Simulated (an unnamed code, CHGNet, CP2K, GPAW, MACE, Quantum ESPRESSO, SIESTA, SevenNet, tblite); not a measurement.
# GPAW runs on the unslipped end of a generalised stacking fault on (110) of a KCl-RbCl solid solution (80 atoms)

Wanted: GPAW inputs and outputs for the unslipped end of a generalised stacking fault on (110) of a KCl-RbCl solid solution (80 atoms), checked against a plane-wave reference.

Calculated with GPAW 26.7.0; the method is named at each step.

## (1) Set-up

The cell holds 80 atoms: 13 Rb, 40 Cl and 27 K. Cell: a = 7.339 Å, b = 10.379 Å, c = 26.049 Å, α = 90.0°, β = 90.0°, γ = 90.0°. CsCl-type KCl lattice (a = 3.6697 Å, the value set for the mixture), cell with z along [110], 2 x 2 x 5 periods; the third cell vector is tilted by 0.000 of [001] and lengthened by 0.1 Å, so the stacking has no slip; displaced by a Gaussian of 0.01 Å; 13 of 40 K sites given to Rb at random (lattice constant by Vegard's rule between KCl and RbCl). Then every atom was moved at random, 0.03 Å r.m.s. a Cartesian component. The structure's axis is c.

The yardstick, on the same geometry:

```
method                                           : Kohn-Sham DFT, PBE, PAW, plane waves (unnamed code); cutoff 420 eV, Γ point, fermi-dirac smearing of 0.05 eV; PAW set soft_2
r.m.s. force component                           : 0.1321 eV/Å
longest force                                    : 0.5322 eV/Å
pressure                                         : 5.497 GPa
gap (highest filled to lowest empty level) : 5.507 eV
SCF cycles                                       : 7
time                                             : 34 s on 4 threads of Arm Neoverse V1, shared host
CPU time                                         : 2.2 min
```

## (2) PBE, LCAO dzp, h 0.2 Å

Method: Kohn-Sham DFT, PBE, PAW, atomic orbitals (dzp).

run.py reads:

```python
import numpy as np
from ase.io import read
from gpaw import GPAW, FermiDirac

atoms = read("structure.xyz")
atoms.calc = GPAW(
    mode="lcao",
    basis="dzp",
    h=0.2,
    xc="PBE",
    kpts={"size": (1, 1, 1), "gamma": True},
    occupations=FermiDirac(0.05),
    maxiter=200,
    symmetry={"point_group": False},
    txt="gpaw.txt",
)
energy = atoms.get_potential_energy(force_consistent=True)
forces = atoms.get_forces()
print(f"energy {energy:.6f} eV")
print("forces (eV/A)")
for i, (a, f) in enumerate(zip(atoms, forces)):
    print(f"{i:4d} {a.symbol:2s} {f[0]:10.5f} {f[1]:10.5f} {f[2]:10.5f}")
print(f"Fermi level {atoms.calc.get_fermi_level():.4f} eV")
for k in range(len(atoms.calc.get_ibz_k_points())):
    for s in range(atoms.calc.get_number_of_spins()):
        e = atoms.calc.get_eigenvalues(kpt=k, spin=s)
        n = np.searchsorted(e, atoms.calc.get_fermi_level())
        print(f"k {k} spin {s} levels about the Fermi level:", np.round(e[max(n - 6, 0):n], 4).tolist(), "|", np.round(e[n:n + 6], 4).tolist())
```

structure.xyz reads:

```xyz
80
Lattice="7.33940 0.00000 0.00000 0.00000 10.37948 0.00000 0.00000 0.00000 26.04870" Properties=species:S:1:pos:R:3 pbc="T T T"
Rb 0.06539 0.01495 25.92497
Cl 1.83698 0.02439 2.56111
K 3.64687 0.02429 25.89814
Cl 5.53552 10.36869 2.61112
K 7.32112 5.20323 25.90726
Cl 1.79133 5.16109 2.55303
K 3.57267 5.19317 25.93018
Cl 5.51827 5.15891 2.57543
K 7.33089 2.57619 2.55355
Cl 1.87720 2.57037 5.18812
Rb 3.68276 2.58792 2.62701
Cl 5.50374 2.54619 5.15165
K 7.30674 10.36796 5.17327
Cl 1.82964 0.05387 7.74402
Rb 3.69091 0.01505 5.20609
Cl 5.47637 10.37242 7.77788
K 0.01945 7.74548 2.66504
Cl 1.81210 7.80402 5.21886
K 3.67374 7.85758 2.59002
Cl 5.53405 7.82685 5.19776
K 7.33147 5.24787 5.18083
Cl 1.85885 5.21226 7.79638
K 3.66838 5.23261 5.15374
Cl 5.55306 5.20230 7.85316
K 7.32237 2.53623 7.86983
Cl 1.86157 2.64832 10.35097
K 3.73854 2.61532 7.80836
Cl 5.47218 2.63525 10.40385
Rb 7.30571 10.33163 10.36738
Cl 1.86340 0.07131 12.97408
Rb 3.61282 0.02066 10.38223
Cl 5.50477 10.35623 12.96157
K 7.30652 7.81139 7.77111
Cl 1.75081 7.79727 10.38067
Rb 3.69509 7.71766 7.80237
Cl 5.52716 7.80506 10.35149
K 0.04316 5.21745 10.40072
Cl 1.79074 5.21133 12.93214
K 3.71352 5.16763 10.39604
Cl 5.46917 5.15009 12.92510
Rb 7.29580 2.58636 12.97850
Cl 1.87023 2.56954 15.58103
K 3.65341 2.64210 12.93683
Cl 5.50088 2.63172 15.53727
K 0.04851 10.28741 15.56618
Cl 1.84028 0.01899 18.17861
K 3.62713 0.04432 15.55811
Cl 5.51270 10.37657 18.16558
K 7.30094 7.77247 12.98163
Cl 1.87045 7.78679 15.54925
K 3.67748 7.79302 12.99023
Cl 5.52576 7.78523 15.60421
K 7.30072 5.14729 15.53284
Cl 1.82068 5.16649 18.10932
Rb 3.69025 5.18372 15.53388
Cl 5.55541 5.20697 18.15516
[... 20 atom lines left out ...]
K 7.31063 7.79893 23.32791
Cl 1.84006 7.80537 25.92653
Rb 3.71175 7.76053 23.31489
Cl 5.51204 7.77298 25.86454
```

Command:

```sh
> OMP_NUM_THREADS=1 python run.py > output.txt
```

What it wrote:

```text
energy -235.332868 eV
forces (eV/A)
   0 Rb   -0.23646   -0.08687    0.13935
   1 Cl   -0.06960   -0.17469   -0.06793
   2 K     0.17151    0.02102    0.01243
   3 Cl    0.09206   -0.18680   -0.25523
   4 K    -0.09048    0.00345    0.10251
   5 Cl    0.03225    0.22072   -0.01994
   6 K     0.15297    0.02202    0.17548
   7 Cl   -0.00503    0.27159   -0.05533
   8 K     0.04479    0.03643   -0.03679
   9 Cl   -0.37673    0.28365    0.18863
  10 Rb   -0.03088   -0.02026   -0.28625
  11 Cl    0.36325    0.35743    0.29358
  12 K     0.15564    0.13684   -0.05242
  13 Cl   -0.18033   -0.05474    0.03235
  14 Rb   -0.16028   -0.09250   -0.03185
  15 Cl    0.22983    0.09425   -0.01722
  16 K    -0.03380   -0.05621   -0.24826
  17 Cl   -0.02785   -0.12723   -0.19596
  18 K     0.01921   -0.00528   -0.17238
  19 Cl    0.05476   -0.28801   -0.14112
  20 K     0.03913   -0.29826    0.11433
  21 Cl   -0.15841   -0.20767   -0.08693
  22 K     0.00191   -0.06536   -0.04757
  23 Cl    0.09705   -0.19680   -0.22885
[...]
72 K    -0.09201   -0.19094    0.01772
  73 Cl    0.03456    0.07540    0.01994
  74 K     0.06900   -0.16682    0.03626
  75 Cl   -0.02872    0.08845    0.06189
  76 K     0.11196   -0.02204    0.02234
  77 Cl    0.04030   -0.17803    0.23218
  78 Rb   -0.20722   -0.03502    0.06972
  79 Cl    0.03881   -0.05456    0.44363
Fermi level 4.6279 eV
k 0 spin 0 levels about the Fermi level: [2.2968, 2.3157, 2.3206, 2.3282, 2.3554, 2.4041] | [7.7167, 8.214, 8.3185, 9.0804, 9.1865, 9.2417]
```

gpaw.txt:

```text
Input parameters:
  mode=LCAO(),
  basis={'default': 'dzp'},
  h=0.2,
  kpts=MonkhorstPack(size=(1, 1, 1), gamma=True),
  maxiter=200,
  occupations=Occupations(name='fermi-dirac', width=0.05, fixmagmom=False),
  symmetry=Symmetry(point_group=False),
  xc=XC(name='PBE')
Unit cell  # Å
| periodic |        x |         y |         z |   lengths |    angles |
|----------|----------|-----------|-----------|-----------|-----------|
|      yes | 7.339400 |  0.000000 |  0.000000 |  7.339400 | 90.000000 |
|      yes | 0.000000 | 10.379480 |  0.000000 | 10.379480 | 90.000000 |
|      yes | 0.000000 |  0.000000 | 26.048700 | 26.048700 | 90.000000 |
Number of symmetries: 1
Symmetry operations  # r_c * U_cc + t_c -> r_c
|   | kind |            matrix            |
|---|------|------------------------------|
| 0 |  E   |  1, 0, 0,  0, 1, 0,  0, 0, 1 |
BZ-sampling:
  Number of BZ points: 1
  Number of IBZ points: 1
  Monkhorst-Pack size: [1, 1, 1]
  Monkhorst-Pack shift: [0, 0, 0]
[... lines left out ...]
        l=1, rc=13.1094 Bohr: p-type Gaussian polarization
      Number of RI-basis functions 0
Reference energy: -1998862.394227  # eV
eigensolver:
density mixing:
  MSR1-Mixer
occupation numbers:
  Fermi-Dirac:
    width: 0.0500  # eV
FastPoissonSolver using
    Stencil: 6*3+1=19 point O(h^6) finite-difference Laplacian
xc functional:
  name: PBE with 2 nearest neighbor stencil
interpolation: tri-quintic # 5. degree polynomial
convergence criteria:
- Maximum [total energy] change in last 3 cyles: 0.0005 eV / valence electron
- Maximum integral of absolute [dens]ity change: 0.0001 electrons / valence electron
- Maximum integral of absolute [eigenst]ate change: 4e-08 eV^2 / valence electron
maximum number of iterations: 200
SCF iterations
|iter     |      energy | eigst |  dens |
|---------|-------------|-------|-------|
|iter:   1| -241.370229 |      c|       |
|iter:   2| -240.278595 |      c| -1.41 |
|iter:   3| -235.346446 |      c| -1.44 |
|iter:   4| -235.328517 |      c| -1.86 |
|iter:   5| -235.332908c|      c| -2.31 |
|iter:   6| -235.332861c|      c| -3.45 |
|iter:   7| -235.332868c|      c| -4.19c|
Converged in 7 steps
Energy contributions relative to reference atoms: (reference = -1998862.394227)
Energy contributions:
  Kinetic:         688.381276
  Coulomb:        -592.106504
  Zero:              5.369232
  External:          0.000000
  Xc:             -336.976872
  Entropy:           0.000000
  Spinorbit:         0.000000
  ----------------------------
  Free energy:    -235.332868
  Extrapolated:   -235.332868
dipole moment: (158.149553, 2.165280, 630.641988)  # |e|*Ang
Fermi level: 4.628
Eigenvalues  # (at kpt = [0.000, 0.000, 0.000])
| band index |      eig [eV] | occ [0-2] |
|------------|---------------|-----------|
|          0 |       -26.010 |     2.000 |
|        ... |               |           |
|        312 |         2.277 |     2.000 |
|        313 |         2.286 |     2.000 |
[...]
|        327 |         9.318 |     0.000 |
|        ... |               |           |
|        359 |        11.265 |     0.000 |
Gap: 5.313 eV
Transition (v -> c):
  (s=0, k=0, n=319, [0.00, 0.00, 0.00]) -> (s=0, k=0, n=320, [0.00, 0.00, 0.00])
No difference between direct/indirect transitions
```

Banners, paths, timers and routine set-up lines are dropped from the logs unmarked, and long logs keep their key lines alone; longer cuts are marked.

Compared with the plane-wave run:

| Quantity | Value |
| --- | --- |
| r.m.s. force component | 0.1444 eV/Å |
| r.m.s. difference of force components | 33.22 meV/Å |
| longest difference of force vectors | 130.1 meV/Å |
| force difference over r.m.s. force | 25.14 % |
| slope of forces against the reference's | 1.065 |
| correlation of force components | 0.975 |
| gap (highest filled to lowest empty level) | 5.313 eV |
| gap difference | -0.1946 eV |

This run lies far from the reference in forces at the same functional.

Length of the force difference by element (eV/Å):

| element | atoms | mean | most |
| --- | --- | --- | --- |
| Cl | 40 | 0.036 | 0.080 |
| K | 27 | 0.071 | 0.13 |
| Rb | 13 | 0.056 | 0.091 |

Levels nearest the highest filled one (eV from it): -0.11, -0.09, -0.08, -0.08, -0.05, 0.00, 5.31, 5.81, 5.91, 6.68, 6.78, 6.84.

A closer look about Cl12, which bears the longest force: 9 atoms, nearest first, numbered in the order of the input, with positions taken from that point.

| atom | x | y | z | distance (Å) | bonds | Fx | Fy | Fz (eV/Å) |
| --- | --- | --- | --- | --- | --- | --- | --- | --- |
| Cl12 | 0.00 | 0.00 | 0.00 | 0.00 | 8 | 0.363 | 0.357 | 0.294 |
| Rb11 | -1.82 | 0.04 | -2.52 | 3.11 | 8 | -0.031 | -0.020 | -0.286 |
| Rb15 | -1.81 | -2.53 | 0.05 | 3.11 | 8 | -0.160 | -0.092 | -0.032 |
| K13 | 1.80 | -2.56 | 0.02 | 3.13 | 8 | 0.156 | 0.137 | -0.052 |
| K9 | 1.83 | 0.03 | -2.60 | 3.18 | 8 | 0.045 | 0.036 | -0.037 |
| K27 | -1.77 | 0.07 | 2.66 | 3.19 | 8 | -0.136 | 0.168 | -0.158 |
| K23 | -1.84 | 2.69 | 0.00 | 3.25 | 8 | 0.002 | -0.065 | -0.048 |
| K21 | 1.83 | 2.70 | 0.03 | 3.26 | 8 | 0.039 | -0.298 | 0.114 |
| K25 | 1.82 | -0.01 | 2.72 | 3.27 | 8 | 0.130 | 0.090 | -0.176 |

Atoms are counted from 1 here, from 0 in the log.

Forces lie 25 % from the reference's.

## (3) PBE, LCAO szp(dzp), h 0.2 Å

Method: Kohn-Sham DFT, PBE, PAW, atomic orbitals (szp(dzp)).

run.py, as its differences from that of step 2:

```diff
@@ -7,3 +7,3 @@
     mode="lcao",
-    basis="dzp",
+    basis="szp(dzp)",
     h=0.2,
```

structure.xyz is that of step 2.

What it wrote:

```text
energy -220.718464 eV
forces (eV/A)
   0 Rb   -0.24597   -0.16058    0.16440
   1 Cl   -0.07763   -0.18457   -0.07278
   2 K     0.17664    0.02539    0.01828
   3 Cl    0.10649   -0.19921   -0.28108
   4 K    -0.16102    0.00145    0.11182
   5 Cl    0.03317    0.23292   -0.02463
   6 K     0.09491    0.06635    0.26972
   7 Cl   -0.00194    0.28911   -0.06620
   8 K     0.04252    0.05124   -0.12985
   9 Cl   -0.41862    0.30415    0.19896
  10 Rb    0.01121   -0.01526   -0.30162
  11 Cl    0.39792    0.38084    0.31197
[...]
75 Cl   -0.03482    0.09701    0.06514
  76 K     0.13473   -0.03367    0.05237
  77 Cl    0.03387   -0.19244    0.24222
  78 Rb   -0.16517   -0.04918    0.01288
  79 Cl    0.03334   -0.05837    0.47631
Fermi level 4.6447 eV
k 0 spin 0 levels about the Fermi level: [2.7076, 2.7169, 2.7341, 2.7444, 2.7495, 2.8022] | [7.8559, 8.3675, 8.4702, 9.4368, 9.4505, 9.4838]
```

gpaw.txt:

```text
Input parameters:
  mode=LCAO(),
  basis={'default': 'szp(dzp)'},
  h=0.2,
  kpts=MonkhorstPack(size=(1, 1, 1), gamma=True),
  maxiter=200,
  occupations=Occupations(name='fermi-dirac', width=0.05, fixmagmom=False),
  symmetry=Symmetry(point_group=False),
  xc=XC(name='PBE')
[... lines left out ...]
  Fermi-Dirac:
[... lines left out ...]
convergence criteria:
- Maximum [total energy] change in last 3 cyles: 0.0005 eV / valence electron
[... lines left out ...]
Converged in 7 steps
[... lines left out ...]
  Free energy:    -220.718464
[... lines left out ...]
Fermi level: 4.645
[... lines left out ...]
|          0 |       -26.163 |     2.000 |
|        ... |               |           |
|        312 |         2.661 |     2.000 |
|        313 |         2.706 |     2.000 |
[...]
|        327 |         9.611 |     0.000 |
|        ... |               |           |
|        359 |        11.952 |     0.000 |
Gap: 5.054 eV
Transition (v -> c):
  (s=0, k=0, n=319, [0.00, 0.00, 0.00]) -> (s=0, k=0, n=320, [0.00, 0.00, 0.00])
No difference between direct/indirect transitions
```

Numbers from this run, and their distance from the reference:

```
r.m.s. force component                           : 0.1627 eV/Å
r.m.s. difference of force components            : 69.15 meV/Å
longest difference of force vectors              : 271.7 meV/Å
force difference over r.m.s. force               : 52.34 %
slope of forces against the reference's          : 1.121
correlation of force components                  : 0.9105
gap (highest filled to lowest empty level) : 5.054 eV
gap difference                                   : -0.4535 eV
```

This is a coarse setting, run to see what it loses.

Against the first run (25 %), the force difference from the reference is 52 %, with 800 basis functions against 1280: the smaller basis costs accuracy.

## (4) PBE, LCAO dzp, h 0.2 Å, other mixer settings

Method: Kohn-Sham DFT, PBE, PAW, atomic orbitals (dzp).

run.py, as its differences from that of step 3:

```diff
@@ -2,3 +2,3 @@
 from ase.io import read
-from gpaw import GPAW, FermiDirac
+from gpaw import GPAW, FermiDirac, Mixer
 
@@ -7,3 +7,3 @@
     mode="lcao",
-    basis="szp(dzp)",
+    basis="dzp",
     h=0.2,
@@ -12,2 +12,3 @@
     occupations=FermiDirac(0.05),
+    mixer=Mixer(0.03, 7, 100),
     maxiter=200,
```

structure.xyz is that of step 3.

What it wrote:

```text
energy -235.332873 eV
forces (eV/A)
   0 Rb   -0.23653   -0.08666    0.13933
   1 Cl   -0.06923   -0.17376   -0.06813
   2 K     0.17149    0.02102    0.01304
   3 Cl    0.09148   -0.18592   -0.25656
   4 K    -0.08994    0.00339    0.10280
   5 Cl    0.03278    0.21952   -0.02003
   6 K     0.15320    0.02202    0.17565
   7 Cl   -0.00524    0.27044   -0.05637
   8 K     0.04491    0.03638   -0.03712
   9 Cl   -0.37605    0.28339    0.18916
  10 Rb   -0.03091   -0.02033   -0.28711
  11 Cl    0.36228    0.35727    0.29337
[...]
75 Cl   -0.02886    0.08740    0.06125
  76 K     0.11222   -0.02245    0.02204
  77 Cl    0.04019   -0.17675    0.23043
  78 Rb   -0.20759   -0.03538    0.06948
  79 Cl    0.03879   -0.05362    0.44166
Fermi level 4.6279 eV
k 0 spin 0 levels about the Fermi level: [2.2969, 2.3157, 2.3206, 2.328, 2.3552, 2.4038] | [7.717, 8.2144, 8.3189, 9.0808, 9.1871, 9.2423]
```

gpaw.txt:

```text
Input parameters:
  mode=LCAO(),
  basis={'default': 'dzp'},
  h=0.2,
  kpts=MonkhorstPack(size=(1, 1, 1), gamma=True),
  maxiter=200,
  mixer=Pulay(name='pulay', nmaxold=7, beta=0.03, weight=100, sigma=0.015, g_ss=None),
  occupations=Occupations(name='fermi-dirac', width=0.05, fixmagmom=False),
[... lines left out ...]
  Fermi-Dirac:
[... lines left out ...]
convergence criteria:
- Maximum [total energy] change in last 3 cyles: 0.0005 eV / valence electron
[... lines left out ...]
Converged in 11 steps
[... lines left out ...]
  Free energy:    -235.332873
[... lines left out ...]
Fermi level: 4.628
[... lines left out ...]
|          0 |       -26.010 |     2.000 |
|        ... |               |           |
|        312 |         2.277 |     2.000 |
|        313 |         2.287 |     2.000 |
[...]
|        327 |         9.318 |     0.000 |
|        ... |               |           |
|        359 |        11.265 |     0.000 |
Gap: 5.313 eV
Transition (v -> c):
  (s=0, k=0, n=319, [0.00, 0.00, 0.00]) -> (s=0, k=0, n=320, [0.00, 0.00, 0.00])
No difference between direct/indirect transitions
```

Compared with the plane-wave run:

* r.m.s. force component: 0.144 eV/Å
* r.m.s. difference of force components: 33.07 meV/Å
* longest difference of force vectors: 130.1 meV/Å
* force difference over r.m.s. force: 25.03 %
* slope of forces against the reference's: 1.063
* correlation of force components: 0.975
* gap (highest filled to lowest empty level): 5.313 eV
* gap difference: -0.194 eV
* energy less the same-level run's: -0.0001 meV/atom
* r.m.s. force difference from the same-level run: 0.95 meV/Å

This run lies far from the reference in forces at the same functional.

Against the first run (25 %), the force difference from the reference is 25 % (11 SCF steps against 7): another solver or mixer reaches the same state.

## (5) The ladder

Differences are against the plane-wave reference, forces as r.m.s. over components; share is that over the reference's r.m.s. force, slope the least-squares factor from reference forces to these. Total energies of different programs have different zeros and aren't compared.

| run | Δ force, r.m.s. (meV/Å) | share (%) | slope | Δ gap (eV) | cores | CPU time | memory (GiB) |
| --- | --- | --- | --- | --- | --- | --- | --- |
| reference | - | - | - | - | 4 | 2.2 min | 2.4 |
| GPAW PBE, LCAO dzp, h 0.2 Å | 33.2 | 25.1 | 1.065 | -0.195 | 1 | - | - |
| GPAW PBE, LCAO szp(dzp), h 0.2 Å (coarse) | 69.1 | 52.3 | 1.121 | -0.454 | 1 | - | - |
| GPAW PBE, LCAO dzp, h 0.2 Å, other mixer settings | 33.1 | 25.0 | 1.063 | -0.194 | 1 | - | - |

Rows marked coarse were listed beforehand as settings not expected to be converged; some can still land near the reference.

CPU time is summed over cores on a shared host, where runs went side by side, so it is rough. Memory under MPI is the largest rank's times the ranks.

Within one program, basis, potentials and functional, energies share a zero. Each run against its twin at the usual cutoff or grid and solver:

| run | twin | Δ energy (meV/atom) | Δ force, r.m.s. (meV/Å) |
| --- | --- | --- | --- |
| GPAW PBE, LCAO dzp, h 0.2 Å, other mixer settings | LCAO dzp, h 0.2 Å | -1.0e-4 | 0.95 |

## (6) Outcome

```
nearest in forces : a tie at 25 % of 2 runs: GPAW PBE, LCAO dzp, h 0.2 Å; GPAW PBE, LCAO dzp, h 0.2 Å, other mixer settings
```

**Reading.** The PBE runs in local orbitals, coarse settings apart, differ by 25 % in each run; basis, grid and potentials can all enter. Runs with settings chosen to be coarse differ by 52 % (GPAW PBE, LCAO szp(dzp), h 0.2 Å), their programs' other errors included. At the same functional, gaps differ from the reference's 5.51 eV by between -0.45 and -0.19 eV. These are spacings on the run's k-points, which needn't hold the band edges. The host structure and its lattice constant were typed by rule, without a check against the phase diagram. The reference's pressure of 5.5 GPa says that the cell would expand at this level of theory. The electronic-structure runs sample only Γ, in a cell whose shortest periodic width is 7 Å.

[Also dropped from logs without a mark: logging warnings of Python, and SIESTA's first energy breakdown and zero terms.]

[Logs are printed without paths, hosts, clocks, repeated set-up lines and the standing remarks that a program may print on its own settings, such as how far it seeks lower states.]

[Hosts, paths, dates, database ids (printed as entryN), source tags and the programs' standing remarks are cut or masked in the printed files.]

[This study's Quantum ESPRESSO runs used version 7.5.]
